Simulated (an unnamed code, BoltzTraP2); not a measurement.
# Band extrema and thermoelectric coefficients of ZnSnN2 (invented, started as alpha-NaFeO2), part 4 of 4

Wanted: the gap, valleys, effective masses and constant-relaxation-time transport of ZnSnN2 (invented, started as alpha-NaFeO2).

unnamed code; DFT LDA, scalar-relativistic, plane waves, PAW.

So far, hole density-of-states mass at 300 K (m_e): step 10 (Boltzmann transport at constant relaxation time) 5.96.

**11. BoltzTraP2 (continued)**

Resolved: 1.6 or more steps of the interpolation mesh to the thermal or Fermi wavevector, and some 400 points in the thermal shell; interpolated between the rows of .condtens and .halltens to the stated doping; y agrees with x. Transport, by row:

| T (K) | doping (cm^-3, + holes) | mu - E_VBM (eV) | S x (uV/K) | S z (uV/K) | sigma/tau x (1/(Ω m s)) | sigma/tau z (1/(Ω m s)) | kappa_e/tau x (W/(m K s)) | kappa_e/tau z (W/(m K s)) | R_H xyz, B along z (cm³/C) | resolved by the mesh |
| --- | --- | --- | --- | --- | --- | --- | --- | --- | --- | --- |
| 300 | -1.00e21 | 1.207 | -20.4 | -20.6 | 8.88e19 | 8.50e19 | 7.01e14 | 5.88e14 | -0.00631 | no |
| 300 | -3.00e20 | 0.9192 | -38.9 | -44.7 | 2.92e19 | 2.61e19 | 2.09e14 | 1.84e14 | -0.0196 | no |
| 300 | -1.00e20 | 0.788 | -80.1 | -87 | 1.01e19 | 8.65e18 | 6.42e13 | 5.68e13 | -0.0577 | no |
| 300 | -3.00e19 | 0.7159 | -167.3 | -168.7 | 2.97e18 | 2.58e18 | 1.79e13 | 1.47e13 | -0.195 | no |
| 300 | -1.00e19 | 0.675 | -249.8 | -257.9 | 9.98e17 | 8.36e17 | 5.72e12 | 4.62e12 | -0.576 | no |
| 300 | -1.00e18 | 0.6096 | -445.6 | -453.3 | 9.91e16 | 8.18e16 | 5.39e11 | 4.48e11 | -5.78 | no |
| 300 | 1.00e18 | 0.1527 | 712.9 | 712.9 | 3.76e16 | 7.05e16 | 2.10e11 | 3.59e11 | 5.96 | no |
| 300 | 1.00e19 | 0.093 | 514.8 | 514.7 | 3.76e17 | 7.05e17 | 2.11e12 | 3.61e12 | 0.596 | no |
| 300 | 3.00e19 | 0.064 | 420.7 | 420.5 | 1.13e18 | 2.12e18 | 6.36e12 | 1.09e13 | 0.198 | no |
| 300 | 1.00e20 | 0.031 | 318.6 | 318 | 3.74e18 | 7.04e18 | 2.14e13 | 3.65e13 | 0.0595 | no |
| 300 | 3.00e20 | -0.0028 | 228.6 | 226.9 | 1.12e19 | 2.10e19 | 6.61e13 | 1.11e14 | 0.0198 | no |
| 300 | 1.00e21 | -0.0521 | 141.1 | 133.9 | 3.64e19 | 6.91e19 | 2.39e14 | 3.91e14 | 0.00579 | no |
| 600 | -1.00e21 | 1.202 | -42.6 | -42.2 | 9.20e19 | 8.34e19 | 1.33e15 | 1.19e15 | -0.00608 | yes |
| 600 | -3.00e20 | 0.9112 | -83 | -84.8 | 2.90e19 | 2.60e19 | 3.87e14 | 3.45e14 | -0.0198 | no |
| 600 | -1.00e20 | 0.7706 | -148.8 | -151.4 | 9.86e18 | 8.67e18 | 1.19e14 | 1.05e14 | -0.0589 | no |
| 600 | -3.00e19 | 0.6768 | -241.7 | -244.6 | 2.98e18 | 2.59e18 | 3.34e13 | 2.94e13 | -0.195 | no |
| 600 | -1.00e19 | 0.6108 | -332.7 | -335.8 | 9.94e17 | 8.61e17 | 1.12e13 | 1.01e13 | -0.582 | no |
| 600 | -1.00e18 | 0.4915 | -483.2 | -448.7 | 1.10e17 | 9.73e16 | 5.14e12 | 7.62e12 | -5.08 | no |
| 600 | 1.00e18 | 0.3536 | 557.7 | 654 | 4.76e16 | 7.63e16 | 9.73e12 | 9.17e12 | 1.63 | yes |
| 600 | 1.00e19 | 0.2382 | 609.3 | 592 | 3.74e17 | 6.50e17 | 5.49e12 | 7.10e12 | 0.537 | yes |
| 600 | 3.00e19 | 0.181 | 517.9 | 499 | 1.12e18 | 1.94e18 | 1.34e13 | 1.87e13 | 0.181 | yes |
| 600 | 1.00e20 | 0.1175 | 415.2 | 395.8 | 3.72e18 | 6.46e18 | 4.34e13 | 6.13e13 | 0.0541 | yes |
| 600 | 3.00e20 | 0.0569 | 322.6 | 302.4 | 1.12e19 | 1.93e19 | 1.31e14 | 1.85e14 | 0.0179 | yes |
| 600 | 1.00e21 | -0.0182 | 225.6 | 202.9 | 3.73e19 | 6.26e19 | 4.41e14 | 6.26e14 | 0.00523 | yes |
| 900 | -1.00e21 | 1.194 | -62.4 | -62.1 | 9.21e19 | 8.30e19 | 1.91e15 | 1.72e15 | -0.00604 | yes |
| 900 | -3.00e20 | 0.8961 | -118.5 | -119.7 | 2.88e19 | 2.58e19 | 5.52e14 | 4.92e14 | -0.0198 | yes |
| 900 | -1.00e20 | 0.7401 | -193.5 | -195.3 | 9.77e18 | 8.66e18 | 1.79e14 | 1.63e14 | -0.059 | yes |
| 900 | -3.00e19 | 0.6222 | -280.4 | -276.4 | 3.03e18 | 2.68e18 | 7.99e13 | 8.86e13 | -0.189 | yes |
| 900 | -1.00e19 | 0.5406 | -306.7 | -266.3 | 1.22e18 | 1.12e18 | 9.74e13 | 1.30e14 | -0.44 | yes |
| 900 | -1.00e18 | 0.4746 | -167.9 | -39.1 | 6.60e17 | 6.85e17 | 1.57e14 | 1.98e14 | -0.607 | no |
| 900 | 1.00e18 | 0.4551 | -72.2 | 77.6 | 5.93e17 | 6.55e17 | 1.73e14 | 2.06e14 | -0.547 | no |
| 900 | 1.00e19 | 0.3909 | 313.1 | 413.8 | 6.21e17 | 8.52e17 | 1.67e14 | 1.64e14 | -0.0487 | yes |
| 900 | 3.00e19 | 0.3165 | 500.6 | 505.3 | 1.22e18 | 1.87e18 | 9.87e13 | 9.46e13 | 0.119 | yes |
| 900 | 1.00e20 | 0.2236 | 457.8 | 436.9 | 3.79e18 | 5.92e18 | 8.33e13 | 1.01e14 | 0.0483 | yes |
| 900 | 3.00e20 | 0.1355 | 369.8 | 346.2 | 1.13e19 | 1.76e19 | 1.80e14 | 2.45e14 | 0.0164 | yes |
| 900 | 1.00e21 | 0.0316 | 269.2 | 245.3 | 3.78e19 | 5.73e19 | 5.77e14 | 7.99e14 | 0.00485 | yes |

Where its mesh resolves the carriers it lies within 3 µV/K of the own sums, in the mean over directions.

**12. A request that does not fit**

In this try the input is made faulty on purpose, to show what that does.

An input tried on the way.

This step: DFT LDA, scalar-relativistic, plane waves, PAW (unnamed code).

Contents of input.yaml:

```yaml
crystal:
  lattice:
    - [1.5690133856, 0.9058701416, 5.0811634759]
    - [-1.5690133856, 0.9058701416, 5.0811634759]
    - [0.0, -1.8117407601, 5.0811633908]
  atoms:
    - { symbol: Zn, position: [1.0, 0.0, 0.0] }
    - { symbol: Sn, position: [0.5, 0.5, 0.5] }
    - { symbol: "N", position: [0.2476371303, 0.2476371303, 0.2476371303] }
    - { symbol: "N", position: [0.7523628697, 0.7523628697, 0.7523628697] }
kpoints:
  mp_grid: { grid: [12, 12, 12] }
hamiltonian:
  xc: lda
scf:
  occupations: { method: fixed }
output:
  forces: true
  stress: true
  eigenvalues: true
phonons:
  supercell: [2, 2, 2]
  carrier_mobility: { mesh: [33, 33, 33] }
```

Started as:

```bash
$ dft run input.yaml --threads 2 --pin off --max-ram 5120MiB --backend cpu --events-out ev --progress --plain --runs-dir out
```

Numbers of over 12 decimals in the logs are rounded to 6 here.

Output:

```text
Error: invalid value for `phonons.carrier_mobility.mesh`: [33, 33, 33] has a division that is odd or under 6; the run checks its convergence on every second point of the mesh, which must leave 3 or more along each axis but a sheet's normal: use [34, 34, 34]
```

Wall time 0.08 s (2 threads of AMD EPYC 9R45, shared host); peak memory 0.13 GiB.

The input was rejected at the start.

The program's message: “Error: invalid value for `phonons.carrier_mobility.mesh`: [33, 33, 33] has a division that is odd or under 6; the run checks its convergence on every second point of the mesh, which must leave 3 or mo …”

The fault put into the input: an odd carrier mesh; the run halves it to check convergence, so it must be even.

**13. A request that does not fit, k-mesh 12×12×12**

In this try the input is made faulty on purpose, to show what that does.

input.yaml: that of step 12 with these lines changed.

```diff
@@ -15,3 +15,3 @@
 scf:
-  occupations: { method: fixed }
+  occupations: { method: fermi_dirac, width: 0.05, conduction_electrons: -0.2 }
 output:
@@ -20,4 +20 @@
   eigenvalues: true
-phonons:
-  supercell: [2, 2, 2]
-  carrier_mobility: { mesh: [33, 33, 33] }
```

Output:

```text
Error: invalid value for `scf.occupations.conduction_electrons`: must be finite and ≥ 0.01; got -0.2
```

Wall time 0.02 s (2 threads); peak memory 0.042 GiB.

The input was rejected at the start.

The program's message: “Error: invalid value for `scf.occupations.conduction_electrons`: must be finite and ≥ 0.01; got -0.2”

The fault put into the input: a negative number of excited electrons.

**14. What came out**

| Item | Value |
| --- | --- |
| gap | 0.678 eV, indirect |
| valence-band maximum | Γ–S0 at 0.58 |
| conduction-band minimum | F |
| electron masses (mₑ) | 0.239, 0.251, 0.674 |
| electron valleys | 3 |
| hole masses (mₑ) | 0.277, 0.802, 20.6 |
| hole valleys | 6 |
| Seebeck coefficient at 300 K, n-type 1e19 cm⁻³ (x, y, z) | -251, -251, -252 µV/K |
| Seebeck coefficient at 300 K, p-type 1e19 cm⁻³ (x, y, z) | 516, 516, 516 µV/K |

What this shows: ZnSnN2 (invented, started as alpha-NaFeO2) has an indirect gap of 0.68 eV at this level, from Γ–S0 at 0.58 to F, with conductivity masses of 0.31 mₑ (from the curvature) for electrons and 0.61 mₑ for holes. The conduction valley is anisotropic: its heaviest mass is 2.8 times its lightest. At 1e20 cm⁻³ and 300 K the power factor over τ is larger for holes, by a factor of 6.8; equal relaxation times are assumed, which favours heavy bands. At low doping and high temperature, carriers excited across this gap cut the Seebeck coefficient and raise the Lorenz number. BoltzTraP2 and the finer own interpolation differ by 0 µV/K in the median over 17 shared points, 2 at most. Between 1e17 and 1e18 cm⁻³ the Seebeck coefficient of holes falls by 198 µV/K, the (k/e) ln 10 = 198 µV/K a decade of a non-degenerate gas. Semilocal functionals usually give gaps that are too small, and light masses that are too light along with them. Spin–orbit coupling is left out, which can shift and split bands of the heavier elements. The structure was built on a prototype and is not known to exist; its stability against other structures was not tested. A valley off the symmetry points is so flat that its masses mean little at room temperature.

[Launcher and loader lines and one remark on files are left out of these logs.]

[Logs are printed without paths, hosts, clocks, repeated set-up lines and the standing remarks that a program may print on its own settings, such as how far it seeks lower states.]

[Hosts, paths, dates, database ids (printed as entryN), source tags and the programs' standing remarks are cut or masked in the printed files.]
